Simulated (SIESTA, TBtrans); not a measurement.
# Transport through 5 atomic layers of GaAs(001), As-terminated, between Au(100) leads (relaxed at zero bias, lead layers held), part 2 of 2

Which level of theory is enough for the transmission of 5 atomic layers of GaAs(001), As-terminated, between Au(100) leads (relaxed at zero bias, lead layers held)? The current runs along the third cell vector; the first and last atoms are layers of the leads.

SIESTA 5.4.2 and TBtrans 5.4.2; PBE, numerical atomic orbitals (DZP), PseudoDojo norm-conserving files converted to PSML; other levels are named step by step (the session's first sound run).

So far, transmission at the Fermi level: step 5 (transmission at zero bias, case PBE, DZP, periodic) 0.523. Also open channels of the lead: step 5 1.92.

## Step 6: The junction at zero bias, case basis SZP

This step: PBE, numerical atomic orbitals (SZP), PseudoDojo norm-conserving files converted to PSML; periodic run of the junction (SIESTA 5.4.2).

Changed here: basis SZP. A smaller basis is cheaper as a rule and a larger one more complete; the conductance shows what that is worth. The electrode was run again at this level first.

Contents of DEV.fdf:

```
SystemLabel DEV
NumberOfAtoms 31
NumberOfSpecies 3
%block ChemicalSpeciesLabel
  1 79 Au
  2 33 As
  3 31 Ga
%endblock ChemicalSpeciesLabel
LatticeConstant 1.0 Ang
%block LatticeVectors
  4.170000 0.000000 0.000000
  0.000000 4.170000 0.000000
  0.000000 0.000000 33.843498
%endblock LatticeVectors
AtomicCoordinatesFormat Ang
%block AtomicCoordinatesAndAtomicSpecies
  0.000000 0.000000 1.042500 1
  2.085000 2.085000 1.042500 1
  2.085000 0.000000 3.127500 1
  0.000000 2.085000 3.127500 1
  0.000000 0.000000 5.212500 1
  2.085000 2.085000 5.212500 1
  2.085000 0.000000 7.297500 1
  0.000000 2.085000 7.297500 1
  0.000000 -0.000000 9.326608 1
  2.085000 2.085000 9.318422 1
  2.085000 0.000000 11.233448 1
  -0.000000 2.085000 11.528493 1
  -0.000000 0.000000 13.131986 2
  2.085000 -0.000000 14.526951 3
  2.085000 2.085000 15.884419 2
  0.000000 2.085000 17.236448 3
  0.000000 -0.000000 18.624215 2
  2.085000 -0.000000 20.227035 1
  0.000000 2.085000 20.523645 1
  -0.000000 0.000000 22.452719 1
  2.085000 2.085000 22.467925 1
  2.085000 0.000000 24.504278 1
  0.000000 2.085000 24.506622 1
  0.000000 0.000000 26.545998 1
  2.085000 2.085000 26.545998 1
  2.085000 0.000000 28.630998 1
  0.000000 2.085000 28.630998 1
  0.000000 0.000000 30.715998 1
  2.085000 2.085000 30.715998 1
  2.085000 0.000000 32.800998 1
  0.000000 2.085000 32.800998 1
%endblock AtomicCoordinatesAndAtomicSpecies
XC.Functional GGA
XC.Authors PBE
PAO.BasisSize SZP
PAO.EnergyShift 0.01 Ry
PAO.SplitNorm 0.15
Mesh.Cutoff 300 Ry
ElectronicTemperature 300 K
Spin non-polarized
MaxSCFIterations 200
SCF.MustConverge true
SCF.DM.Tolerance 0.0001
SCF.H.Tolerance 0.001 eV
SCF.Mixer.Method Pulay
SCF.Mixer.Weight 0.05
SCF.Mixer.History 10
WriteMullikenPop 1
%block kgrid.MonkhorstPack
  6 0 0 0.0
  0 6 0 0.0
  0 0 2 0.0
%endblock kgrid.MonkhorstPack
%block TS.Elecs
  Left
  Right
%endblock TS.Elecs
%block TS.Elec.Left
  HS ELEC.TSHS
  DM-init bulk
  chemical-potential Left
  semi-inf-direction -A3
  electrode-position 1
  bulk true
  Eta 0.0001 eV
  Out-of-core true
  tbt.Out-of-core false
%endblock TS.Elec.Left
%block TS.Elec.Right
  HS ELEC.TSHS
  DM-init bulk
  chemical-potential Right
  semi-inf-direction +A3
  electrode-position end -1
  bulk true
  Eta 0.0001 eV
  Out-of-core true
  tbt.Out-of-core false
%endblock TS.Elec.Right
%block TS.ChemPots
  Left
  Right
%endblock TS.ChemPots
%block TS.ChemPot.Left
  mu V/2
  contour.eq
    begin
      C-Left
      T-Left
    end
%endblock TS.ChemPot.Left
%block TS.Contour.C-Left
  part circle
  from -130.0 eV + V/2 to -10 kT + V/2
  points 40
  method g-legendre
%endblock TS.Contour.C-Left
%block TS.Contour.T-Left
  part tail
  from prev to inf
  points 10
  method g-fermi
%endblock TS.Contour.T-Left
%block TS.ChemPot.Right
  mu -V/2
  contour.eq
    begin
      C-Right
      T-Right
    end
%endblock TS.ChemPot.Right
%block TS.Contour.C-Right
  part circle
  from -130.0 eV - V/2 to -10 kT - V/2
  points 40
  method g-legendre
%endblock TS.Contour.C-Right
%block TS.Contour.T-Right
  part tail
  from prev to inf
  points 10
  method g-fermi
%endblock TS.Contour.T-Right
TS.Elecs.Neglect.Principal true
TS.Contours.Eq.Pole 2.5 eV
%block TS.Contours.nEq
  neq
%endblock TS.Contours.nEq
%block TS.Contour.nEq.neq
  part line
  from -|V|/2 - 5 kT to |V|/2 + 5 kT
  delta 0.02 eV
  method mid-rule
%endblock TS.Contour.nEq.neq
Diag.ParallelOverK true
SaveElectrostaticPotential true
DM.UseSaveDM true
SolutionMethod diagon
TS.HS.Save true
```

Started as:

```console
$ OMP_NUM_THREADS=1 mpirun -n 4 siesta DEV.fdf > szp.scf0.out
```

The job ended after 2.1 min (4 MPI ranks of Arm Neoverse V2, shared host; peak memory 1.1 GiB).

Numbers from this step:

* free energy: -117620.2921 eV
* Fermi energy: -1.945 eV
* orbitals: 408
* lead step: -0.01621 eV

Counted from each run's Fermi level, the end layer's on-site energies lie 0.016 eV from those of the bulk electrode, a small step on average. The largest force on an atom between the electrode layers is 0.81 eV/Å.

## Step 7: T(E) at 0 V, case basis SZP

This step: PBE, numerical atomic orbitals (SZP), PseudoDojo norm-conserving files converted to PSML; Hamiltonian of the periodic cell between leads' self-energies (TBtrans 5.4.2).

Contents of TBT.fdf:

```
TS.Voltage 0 eV
TBT.HS DEV.TSHS
%block TBT.k
  12 0 0 0.0
  0 12 0 0.0
  0 0 1 0.0
%endblock TBT.k
%block TBT.Contour.line
  from -1.02 eV to 1.02 eV
  delta 0.04 eV
  method mid-rule
%endblock TBT.Contour.line
TBT.T.Bulk true
TBT.DOS.Gf true
TBT.T.Eig 0
TBT.Elecs.Eta 0.0001 eV
%include DEV.fdf
```

Started as:

```console
$ OMP_NUM_THREADS=1 mpirun -n 4 tbtrans TBT.fdf > szp.tbt0.out
```

Run time: 2 min. Hardware: 4 MPI ranks; peak memory 0.19 GiB.

This step gave:

| Property | Result |
| --- | --- |
| transmission at the Fermi level | 0.4962 |
| open channels of the lead | 1.868 |
| conductance | 0.4960 G₀ |
| conductance per area | 2.21e14 S/m² |

One spin. The transmission by energy, zero at the Fermi level:

| energy (eV) | transmission |
| --- | --- |
| -1.000 | 0.440 |
| -0.960 | 0.443 |
| -0.880 | 0.491 |
| -0.840 | 0.481 |
| -0.800 | 0.506 |
| -0.720 | 0.488 |
| -0.680 | 0.480 |
| -0.640 | 0.463 |
| -0.560 | 0.421 |
| -0.520 | 0.406 |
| -0.440 | 0.395 |
| -0.400 | 0.401 |
| -0.360 | 0.412 |
| -0.280 | 0.442 |
| -0.240 | 0.465 |
| -0.200 | 0.485 |
| -0.120 | 0.509 |
| -0.080 | 0.503 |
| -0.040 | 0.495 |
| 0.000 | 0.496 |
| 0.040 | 0.497 |
| 0.080 | 0.489 |
| 0.120 | 0.477 |
| 0.200 | 0.492 |
| 0.240 | 0.484 |
| 0.280 | 0.476 |
| 0.360 | 0.515 |
| 0.400 | 0.525 |
| 0.440 | 0.529 |
| 0.520 | 0.519 |
| 0.560 | 0.520 |
| 0.640 | 0.525 |
| 0.680 | 0.529 |
| 0.720 | 0.533 |
| 0.800 | 0.542 |
| 0.840 | 0.548 |
| 0.880 | 0.556 |
| 0.960 | 0.573 |
| 1.000 | 0.578 |

The conductance is 0.496 G0, 5.4 % under that of the case PBE, DZP, periodic. Per area that is a resistance of 0.00452 Ω µm², or 3.33 fΩ m² once the contact resistance of the lead's 1.885 channels (thermal mean) is taken off.

## Step 8: The ladder of levels

This step: transmission of one junction over levels of basis, functional and code, with cost (SIESTA post-processed).

The levels are set side by side. They share one geometry, unless a row names other leads, so they differ by the settings that each row names.

Times from shared hosts. Ladder, by row:

| level | program | T at E_F, sum over listed spins | conductance (G0) | r.m.s. of T(E) from the first row | core-minutes, all zero-bias steps |
| --- | --- | --- | --- | --- | --- |
| PBE, DZP, periodic | TBtrans | 0.5232 | 0.5246 | 0 | 46.29 |
| basis SZP | TBtrans | 0.4962 | 0.496 | 0.02702 | 17.07 |

1e-10 stands for smaller values and for energies where a level's lead has no channel. Transmission against energy, zero at the Fermi level:

| energy (eV) | PBE, DZP, periodic | basis SZP |
| --- | --- | --- |
| -1.000 | 0.445 | 0.440 |
| -0.920 | 0.459 | 0.454 |
| -0.840 | 0.513 | 0.481 |
| -0.800 | 0.497 | 0.506 |
| -0.720 | 0.499 | 0.488 |
| -0.600 | 0.470 | 0.440 |
| -0.520 | 0.430 | 0.406 |
| -0.440 | 0.410 | 0.395 |
| -0.320 | 0.440 | 0.423 |
| -0.240 | 0.477 | 0.465 |
| -0.160 | 0.512 | 0.499 |
| -0.040 | 0.523 | 0.495 |
| 0.000 | 0.523 | 0.496 |
| 0.040 | 0.529 | 0.497 |
| 0.160 | 0.510 | 0.477 |
| 0.240 | 0.519 | 0.484 |
| 0.320 | 0.530 | 0.503 |
| 0.440 | 0.547 | 0.529 |
| 0.520 | 0.541 | 0.519 |
| 0.600 | 0.550 | 0.522 |
| 0.720 | 0.565 | 0.533 |
| 0.800 | 0.580 | 0.542 |
| 0.920 | 0.612 | 0.563 |
| 1.000 | 0.617 | 0.578 |

## Step 9: What came out

```yaml
conductance_pbe_dzp_periodic: 0.525 G₀
conductance_basis_szp: 0.496 G₀
largest_force_component_left_on_a_free_atom_in_the_relaxation_shown_at_its_settings: 0.0817 eV/Å
```

What this shows: The conductance is 0.525 G0 by PBE, DZP, periodic and spans 0.496 (basis SZP) to 0.525 G0 (PBE, DZP, periodic) over the 2 levels of the ladder counted here; side tests aren't counted. So the choice hardly matters here. In the case PBE, DZP, periodic the junction passes 27 % of what the lead's channels allow. Among rungs that give a conductance the cost spans 17 to 46 core-minutes on shared hosts, where costs within about 30 % count as alike and the number of cycles enters too; among the ladder's rungs the cheapest within 10 % of the conductance by PBE, DZP, periodic is basis SZP, a match at the Fermi level that need not hold over the whole curve. The transverse mesh and the energy step were not refined, so the conductance is not shown to be converged. The film is strained to the lead's lattice, with one termination and registry. Spin-orbit coupling is left out. Of the session's 8 records, 1 is not shown: repeated electrode runs and relaxations, cycles of the same form as earlier ones, some side tests of settings, or summaries that rest on unsound runs.

[Logs are printed without paths, hosts, clocks, repeated set-up lines and the standing remarks that a program may print on its own settings, such as how far it seeks lower states.]

[Hosts, paths, dates, database ids (printed as entryN), source tags and the programs' standing remarks are cut or masked in the printed files.]
